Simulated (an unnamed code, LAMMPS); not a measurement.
# A frame of liquid 65SiO2-11Li2O-11Na2O-14SrO (mol %) from 2000 K, run at 900 K (106 atoms) in motion, part 2 of 2

Aim: follow a frame of liquid 65SiO2-11Li2O-11Na2O-14SrO (mol %) from 2000 K, run at 900 K (106 atoms) for a short time with forces from DFT, then look at structure and electrons in the last frame.

unnamed code; Kohn-Sham DFT, PBE, PAW (set soft_2), plane waves.

The cell: 24 Si, 8 Li, 8 Na, 5 Sr and 61 O. The network of bonds at the start is that of the classical potential that made the cell. The cell was made at 2000 K but the dynamics is set to 900 K: the trajectory isn't one at 2000 K. Sampling is at Γ alone, for a cell whose shortest periodic width is 11 Å.

So far, density (g/cm³): step 5 (distances and neighbours late in the run) 2.67.

**6. Single point at the last frame**

The last frame is solved again with fuller output, to read the electronic structure of a thermally displaced geometry.

input.yaml

```yaml
crystal:
  lattice:
    - [11.3093, 0.0, 0.0]
    - [0.0, 11.3093, 0.0]
    - [0.0, 0.0, 11.3093]
  atoms:
    - { symbol: Si, position: [0.86384, 0.11653, 0.15532] }
    - { symbol: Si, position: [0.12525, 0.97549, 0.32886] }
    - { symbol: Si, position: [0.15489, 0.34735, 0.96384] }
    - { symbol: Si, position: [0.90587, 0.73483, 0.09878] }
    - { symbol: Si, position: [0.85086, 0.90647, 0.30709] }
    - { symbol: Si, position: [0.48982, 0.42992, 0.63404] }
    - { symbol: Si, position: [0.77831, 0.97628, 0.56148] }
    - { symbol: Si, position: [0.28315, 0.9631, 0.66501] }
    - { symbol: Si, position: [0.01759, 0.08011, 0.94114] }
    - { symbol: Si, position: [0.49377, 0.82105, 0.31723] }
    - { symbol: Si, position: [0.7099, 0.30785, 0.73863] }
    - { symbol: Si, position: [0.99634, 0.01089, 0.713] }
    - { symbol: Si, position: [0.58535, 0.66234, 0.51461] }
    - { symbol: Si, position: [0.07118, 0.21025, 0.33798] }
    - { symbol: Si, position: [0.29037, 0.78594, 0.43116] }
    - { symbol: Si, position: [0.07549, 0.62156, 0.52398] }
    - { symbol: Si, position: [0.42571, 0.40444, 0.873] }
    - { symbol: Si, position: [0.4508, 0.93738, 0.89692] }
    - { symbol: Si, position: [0.80938, 0.21737, 0.49365] }
    - { symbol: Si, position: [0.2657, 0.36613, 0.22321] }
    - { symbol: Si, position: [0.13693, 0.88174, 0.06816] }
    - { symbol: Si, position: [0.97734, 0.74198, 0.75624] }
    - { symbol: Si, position: [0.5828, 0.15106, 0.89824] }
    - { symbol: Si, position: [0.75241, 0.33764, 0.26576] }
    - { symbol: Li, position: [0.41923, 0.22396, 0.64211] }
    - { symbol: Li, position: [0.76868, 0.54833, 0.68621] }
    - { symbol: Li, position: [0.04661, 0.55388, 0.27082] }
    - { symbol: Li, position: [0.18838, 0.49214, 0.74958] }
    - { symbol: Li, position: [0.94049, 0.55758, 0.90807] }
    - { symbol: Li, position: [0.60795, 0.32473, 0.08934] }
    - { symbol: Li, position: [0.5505, 0.90649, 0.62395] }
    - { symbol: Li, position: [0.39024, 0.82268, 0.04429] }
    - { symbol: Na, position: [0.53622, 0.35306, 0.40006] }
    - { symbol: Na, position: [0.66015, 0.88065, 0.1197] }
    - { symbol: Na, position: [0.343, 0.13175, 0.43086] }
    - { symbol: Na, position: [0.81619, 0.35624, 0.99206] }
    - { symbol: Na, position: [0.30937, 0.13461, 0.86877] }
    - { symbol: Na, position: [0.29815, 0.49882, 0.4692] }
    - { symbol: Na, position: [0.99111, 0.3598, 0.69551] }
    - { symbol: Na, position: [0.33627, 0.71309, 0.74374] }
    - { symbol: Sr, position: [0.4799, 0.59458, 0.12132] }
    - { symbol: Sr, position: [0.78365, 0.5938, 0.3551] }
    - { symbol: Sr, position: [0.70682, 0.80194, 0.84728] }
    - { symbol: Sr, position: [0.18876, 0.60785, 0.03908] }
    - { symbol: Sr, position: [0.39922, 0.04733, 0.20378] }
    - { symbol: O, position: [0.42393, 0.46509, 0.74779] }
    - { symbol: O, position: [0.2886, 0.83953, 0.578] }
    - { symbol: O, position: [0.151, 0.03124, 0.68888] }
    - { symbol: O, position: [0.29228, 0.32803, 0.91319] }
    - { symbol: O, position: [0.07297, 0.68816, 0.86117] }
    - { symbol: O, position: [0.4971, 0.54444, 0.5508] }
    - { symbol: O, position: [0.91345, 0.02542, 0.58971] }
    - { symbol: O, position: [0.99338, 0.8485, 0.06856] }
    - { symbol: O, position: [0.79025, 0.38514, 0.81198] }
    - { symbol: O, position: [0.79112, 0.2339, 0.17029] }
    - { symbol: O, position: [0.09173, 0.44341, 0.88999] }
    - { symbol: O, position: [0.02957, 0.705, 0.62948] }
    - { symbol: O, position: [0.00281, 0.62059, 0.13154] }
    - { symbol: O, position: [0.71954, 0.32324, 0.40233] }
    - { symbol: O, position: [0.5591, 0.40054, 0.93716] }
    - { symbol: O, position: [0.93723, 0.20051, 0.42619] }
    - { symbol: O, position: [0.61798, 0.37872, 0.64778] }
    - { symbol: O, position: [0.8104, 0.7062, 0.00739] }
    - { symbol: O, position: [0.15592, 0.33126, 0.33193] }
    - { symbol: O, position: [0.35632, 0.92648, 0.78557] }
    - { symbol: O, position: [0.71884, 0.6352, 0.57096] }
    - { symbol: O, position: [0.19207, 0.68165, 0.46142] }
    - { symbol: O, position: [0.73149, 0.09472, 0.49071] }
    - { symbol: O, position: [0.98372, 0.57538, 0.39799] }
    - { symbol: O, position: [0.14411, 0.95982, 0.18256] }
    - { symbol: O, position: [0.4652, 0.21275, 0.83492] }
    - { symbol: O, position: [0.56738, 0.1799, 0.03877] }
    - { symbol: O, position: [0.99652, 0.93003, 0.36704] }
    - { symbol: O, position: [0.35622, 0.0775, 0.6202] }
    - { symbol: O, position: [0.24916, 0.90764, 0.37309] }
    - { symbol: O, position: [0.49519, 0.82024, 0.17306] }
    - { symbol: O, position: [0.6106, 0.39949, 0.22604] }
    - { symbol: O, position: [0.70589, 0.91912, 0.65842] }
    [... 22 atom lines left out ...]
    - { symbol: O, position: [0.24688, 0.80394, 0.08371] }
    - { symbol: O, position: [0.80279, 0.01755, 0.2307] }
    - { symbol: O, position: [0.49576, 0.77749, 0.89648] }
    - { symbol: O, position: [0.86037, 0.64064, 0.78627] }
    - { symbol: O, position: [0.89173, 0.06113, 0.03531] }
    - { symbol: O, position: [0.32165, 0.48593, 0.25476] }
kpoints:
  mp_grid: { grid: [1, 1, 1] }
hamiltonian:
  xc: pbe
scf:
  occupations: { method: fermi_dirac, width: 0.172 }
output:
  forces: true
  stress: true
  populations: intrinsic
  dos:
    method: { smearing: { sigma: 0.15 } }
    de: 0.1
    projected: { site_lists: { Li: [Li], Na: [Na], O: [O], Si: [Si], Sr: [Sr] } }
  eigenvalues: true
  write_density: true
  write_potential: true
  volumetric_format: npy
  elf: true
```

Run with:

```bash
> dft run input.yaml --threads 4 --pin off --max-ram 8192MiB --backend cpu --events-out ev --progress --plain --runs-dir out
```

Run time: 25 s. Hardware: 4 threads of Arm Neoverse V2, shared host; peak memory 2 GiB; 95 s of CPU time.

Read from the output:

```yaml
free_energy: -81216.5866 eV
free_energy_per_atom: -766.1942 eV/atom
scf_cycles: 10
pressure: 1.104 GPa
r_m_s_force_component: 1.798 eV/Å
longest_force: 7.147 eV/Å
fermi_energy: 5.753 eV
spacing_of_highest_filled_and_lowest_empty_level: 2.244 eV
```

Length of the force by element:

```csv
element,coordination,atoms,mean length of the force (eV/Å),spread,least,most
Li,all,8,1.25,0.335,0.753,1.75
Na,all,8,0.809,0.287,0.514,1.33
O,all,61,2.90,1.20,0.802,6.03
Si,all,24,3.90,1.17,1.76,7.15
Sr,all,5,1.37,0.0662,1.29,1.48
```

Intrinsic-atomic-orbital charges by element:

```csv
element,coordination,atoms,mean charge (e),spread,least,most
Li,all,8,0.776,0.0158,0.744,0.790
Na,all,8,0.799,0.0159,0.774,0.821
O,all,61,-0.986,0.121,-1.31,-0.833
Si,all,24,1.60,0.0759,1.44,1.75
Sr,all,5,1.81,0.0203,1.78,1.84
```

Density of states as counts of states in windows of 1 eV (from the Fermi level), total and the larger projections:

```csv
from (eV),to (eV),total,O p,Si p,Si s
-14,-13,0.0,0.0,0.0,0.0
-13,-12,2.2,1.4,0.1,0.5
-12,-11,7.9,5.2,0.5,1.8
-11,-10,11.2,7.5,1.0,1.9
-10,-9,18.1,12.7,2.4,2.0
-9,-8,18.0,13.3,3.2,0.7
-8,-7,26.0,19.8,3.7,0.6
-7,-6,41.2,33.8,3.7,0.6
-6,-5,54.3,46.6,3.4,0.6
-5,-4,62.4,56.3,2.4,0.4
-4,-3,60.1,55.8,1.6,0.1
-3,-2,42.0,39.4,0.8,0.1
-2,-1,22.6,21.3,0.4,0.0
-1,0,0.1,0.1,0.0,0.0
0,1,0.5,0.0,0.0,0.1
1,2,1.5,0.1,0.1,0.2
2,3,13.2,2.2,1.8,2.3
3,4,25.7,3.4,5.4,2.9
4,5,41.7,4.7,10.9,3.3
```

Between -26 and -14 eV lie 200 more states.

The stored curve holds about 566 of the 608 electrons; the rest, give or take the few that broadening carries across the Fermi level, lie in deeper levels below its range.

The levels nearest the highest filled one (over half full), pooled over k-points and spins:

```csv
level less the highest filled one (eV),occupation
-0.467,2
-0.287,2
-0.206,2.00
-0.175,2.00
-0.118,2.00
0,2.00
2.24,0.005
3.51,0
3.57,0
3.67,0
3.72,0
3.87,0
```

ELF in the ac plane at fractional y = 0.338, with atoms of Si and Li and Na and O within 0.2 Å of it. It is the smooth field of the valence electrons, not physical close to the nuclei.

Ten even steps from '_' (0.00) to '@' (0.90), each cell a mean:
```
__..::......::**%%%%%%##--..::==**##%%##++..____==**++**==______
__..::::....==%%%%++##%%**::--==**%%%%%%++..______::--::________
__..::==--::==##%%**%%%%**::----==++****--__..--======::..______
__..::----..::++##%%##++----==--::::::......--**%%%%%%%%++..____
____..::..____::====--....::::::..______..::++%%%%%%%%%%++..____
--..______________________....______..::--::..==##%%##==..__..==
****::______________________..____::==**##**::..----::..____++**
++**::________________....::::::::++##%%%%%%++..--==++**==..==++
++--______________::==**####**==::++%%%%%%%%++..==##@@@@%%::..==
________________..==##%%%%%%%%**--::**%%%%##::__--**%%%%%%==____
________________..==%%@@##**%%##--..::====::____..--++++==::____
__________________::**%%@@@@%%**::__________..::..........______
________......______::++####==....--::__::**####**==::__________
____..--++****--________....__--**++**::--@@%%##%%##--__________
__..==##%%@@@@##::____________++**==**::--%%##**%%##::__________
__::**%%##**%%%%--__....______::==++--__..==##%%%%++::......____
__::**%%%%##%%##--::----::..________::----::----::::==****==::__
____--++######++..--++++==::____..++##%%##**==..::::++####++::__
________..::::....--****==::____::**%%%%%%##**::..::--====--..__
______..--++**++::::==++--..____..++******++--::::::........____
____..++%%%%%%%%**::::::..__________..::........::::..__________
____..++%%%%%%%%++::________________++@@%%::____________________
____..--**%%%%**::__________________::++++______..--==--..______
__......::----::::----::..____::--==--::..______==**++**==______
```
Columns run along a (11.3 Å), rows up along c (11.3 Å). Atoms in or near the plane, at fractional coordinates: Si at (0.15, 0.96), Si at (0.75, 0.27), Li at (0.61, 0.09), Na at (0.54, 0.40), O at (0.29, 0.91), O at (0.72, 0.40), O at (0.16, 0.33).

Electrostatic potential energy in the ac plane at fractional y = 0.338, with atoms of Si and Li and Na and O within 0.2 Å of it. With pseudopotentials it is smooth inside the atoms' cores, unlike the true potential.

Values in eV, 13 rows by 16 columns, each cell a mean:
```
  7 -14 -45 -26 -20  -8   3   5   6   6   9   6 -11 -22   2   8
  9   4  -6  -1 -20 -12 -10  -8   6   9   9   8   4   6   8   9
  5   7   7   8   9   7   1   2   7   7  -4 -18 -17   1   9   6
-22   3   7   8   8   8   7   5   5   3 -17 -41 -13   7   5 -21
-11   5   8   9   9   9   4   0   1 -12 -16  -2   3  -2   5 -10
  8   9   9   9  10   1 -33  -8   5   6   7   8   8   6   8   8
 10  10  10  10   9   8  -2   4   2   4   8   5   6   6   9  10
  9   9   4   8   9   9   8  -1 -37 -16   0 -34 -10   8  10  10
  8   0 -37 -12   5   7   8   4 -10  -1   4 -20 -17   4  10  10
 10   8  -4 -16 -31  -5   9  10   9   5   0 -34 -43  -6   9  10
 10  10   6 -13 -31  -5   9  10  10   4   3  -4  -8   5  10  10
 10   9  -6 -10   5   8  10  10   6 -15 -10   4   5   6   8   9
  7  -2 -20  -7   7  10  10  10   9  -1   0   4 -13 -23   2   7
```
Columns run along a (11.3 Å; values clipped at the 3rd and 97th percentile), rows up along c (11.3 Å). Atoms in or near the plane, at fractional coordinates: Si at (0.15, 0.96), Si at (0.75, 0.27), Li at (0.61, 0.09), Na at (0.54, 0.40), O at (0.29, 0.91), O at (0.72, 0.40), O at (0.16, 0.33).

Mean intrinsic-atomic-orbital charges: Li +0.78, Na +0.80, O -0.99, Si +1.60, Sr +1.81 e.

Local excerpt of 14 atoms (numbers count through the whole input) about Si17, which bears the longest force; x, y, z are measured from there.

```csv
atom,x,y,z,distance (Å),bonds,intrinsic-atomic-orbital charge (e),Fx,Fy,Fz (eV/Å)
Si17,0.00,0.00,0.00,0.00,4,1.53,-0.62,-0.21,7.12
O46,-0.02,0.69,-1.42,1.57,2,-0.90,-1.69,1.52,0.87
O60,1.51,-0.04,0.73,1.67,3,-1.03,-1.67,0.90,-0.26
O49,-1.51,-0.86,0.45,1.80,3,-0.92,-0.35,-0.91,-0.87
O93,-0.94,1.49,0.81,1.94,3,-1.31,2.79,-1.15,-0.70
O71,0.45,-2.17,-0.43,2.25,3,-1.03,0.91,1.83,-1.75
Si6,0.73,0.29,-2.70,2.81,4,1.64,-0.06,1.52,-3.08
Li28,-2.68,0.99,-1.40,3.18,2,0.79,-0.57,0.37,0.32
Si3,-3.06,-0.65,1.03,3.29,4,1.60,2.36,-1.86,2.11
Li25,-0.07,-2.04,-2.61,3.32,3,0.79,-0.23,-1.35,1.08
Na37,-1.32,-3.05,-0.05,3.32,4,0.81,-1.29,-0.17,0.24
Li30,2.06,-0.90,2.45,3.32,4,0.76,-1.30,-0.27,-0.99
O62,2.17,-0.29,-2.55,3.36,2,-0.87,2.36,-2.00,1.14
Si23,1.78,-2.87,0.29,3.38,4,1.57,-2.41,1.72,0.09
```

The column of bonds counts only the pairs O-Si within 2.16 Å, O-Li within 2.58 Å, O-Na within 2.77 Å, O-Sr within 3.18 Å; other neighbours, such as metal atoms beside each other in a compound, aren't counted, and periodic images can show an atom twice.

**7. Results**

- mean temperature, second half: 1896 K
- temperature swing, second half: 145.7 K
- slope of the conserved energy against time, by least squares: -0.0337 meV/atom/ps
- free energy per atom: -766.1942 eV/atom
- pressure: 1.104 GPa
- r.m.s. force component: 1.798 eV/Å
- gap (highest filled to lowest empty level): 2.244 eV
- wall time of the 3 DFT runs: 36 min

Over the second half of 250 fs the temperature averages 1896 K with swings of 146 K r.m.s. The conserved energy stays within 0.70 meV/atom, peak to peak. The mean temperature of 1896 K lies well off the 900 K of the input: without a thermostat, the energy that the start releases heats the cell. The run spans 0.25 ps, too short for its means to be equilibrium values. 57 % of the oxygens bridge two formers (Si) and 43 % are non-bridging. Between filled and empty levels lie 2.24 eV (at Γ alone); a semilocal functional tends to put such gaps too low. In a disordered cell it changes from sample to sample and from frame to frame.

What to keep in mind: The stress is far from hydrostatic: its diagonal is -1.1, 2.5, 2.0 GPa, compression counted positive. The pressure of a single frame lacks the kinetic term, about 1.9 GPa here.

[Logs are printed without paths, hosts, clocks, repeated set-up lines and the standing remarks that a program may print on its own settings, such as how far it seeks lower states.]

[Hosts, paths, dates, database ids (printed as entryN), source tags and the programs' standing remarks are cut or masked in the printed files.]
